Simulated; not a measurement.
Records of electronic-structure calculations.

**Simulated STM of Fe monolayer on Ta(100), started ferromagnetic**

The cell holds 12 atoms: 10 Ta and 2 Fe. Cell: a = 4.681 Å, b = 4.681 Å, c = 25.053 Å, α = 90.0°, β = 90.0°, γ = 90.0°. Vacuum lies along c.

```
method                                                                : plane-wave DFT, PBE, built-in PAW; Tersoff-Hamann images (and 1 further level or step)
program                                                               : unnamed code
settings of one run                                                   : cutoff 420 eV, 14×14×1 k-mesh, Fermi-Dirac occupations, smearing width 0.05 eV, collinear spin, surface Fe monolayer on Ta(100), started ferromagnetic, biases (-0.1, -0.5, -1, 0.1, 0.5, 1) V, heights (3, 4.5) Å, PAW set soft 2, starting moments 0 0 0 0 0 0 0 0 0 0 3 3 μB
cost                                                                  : 4 runs, 7.2 min in all on 4 threads of Intel Xeon Platinum 8259CL at 2.50GHz (Skylake/Cascade Lake), shared host (the runs of this entry)
notes                                                                 : The run is spin-polarised, with a total moment of 3.92 μB a cell (absolute 5.93). The program’s warnings: published levels not confirmed and xc potential rough in thin density. Windows of 0.1 eV or less hold few states of the mesh, so their images are sensitive to sampling. The in-plane cell was held at the value typed in, not relaxed. Spin-orbit coupling is left out, which matters for the bands of elements this heavy.
work function                                                         : 4.21 eV
filled states, sample bias -0.1 V, setpoint the mean density at 3 Å   : corrugation 0.079 Å, highest over Fe
filled states, sample bias -0.1 V, setpoint the mean density at 4.5 Å : corrugation 0.011 Å, highest over Fe
filled states, sample bias -0.5 V, setpoint the mean density at 3 Å   : corrugation 0.086 Å, highest over Fe
filled states, sample bias -0.5 V, setpoint the mean density at 4.5 Å : corrugation 0.015 Å, highest over Fe
filled states, sample bias -1 V, setpoint the mean density at 3 Å     : corrugation 0.099 Å, highest over Fe
filled states, sample bias -1 V, setpoint the mean density at 4.5 Å   : corrugation 0.017 Å, highest over Fe
empty states, sample bias +0.1 V, setpoint the mean density at 3 Å    : corrugation 0.16 Å, highest over Fe
empty states, sample bias +0.1 V, setpoint the mean density at 4.5 Å  : corrugation 0.043 Å, highest over Fe
empty states, sample bias +0.5 V, setpoint the mean density at 3 Å    : corrugation 0.17 Å, highest over Fe
empty states, sample bias +0.5 V, setpoint the mean density at 4.5 Å  : corrugation 0.043 Å, highest over Fe
empty states, sample bias +1 V, setpoint the mean density at 3 Å      : corrugation 0.23 Å, highest over Fe
empty states, sample bias +1 V, setpoint the mean density at 4.5 Å    : corrugation 0.065 Å, highest over Fe
```

The bright spots lie over Fe in the filled states and over Fe in the empty states, with corrugations from 0.011 to 0.23 Å. Between 3 and 5 Å the density falls as exp(−2κz) with κ from 1.04 to 1.15 Å⁻¹, so the current drops by a factor of 8.0 to 10 per ångström.

[Logs are printed without paths, hosts, clocks, repeated set-up lines and the standing remarks that a program may print on its own settings, such as how far it seeks lower states.]

[Hosts, paths, dates, database ids (printed as entryN), source tags and the programs' standing remarks are cut or masked in the printed files.]
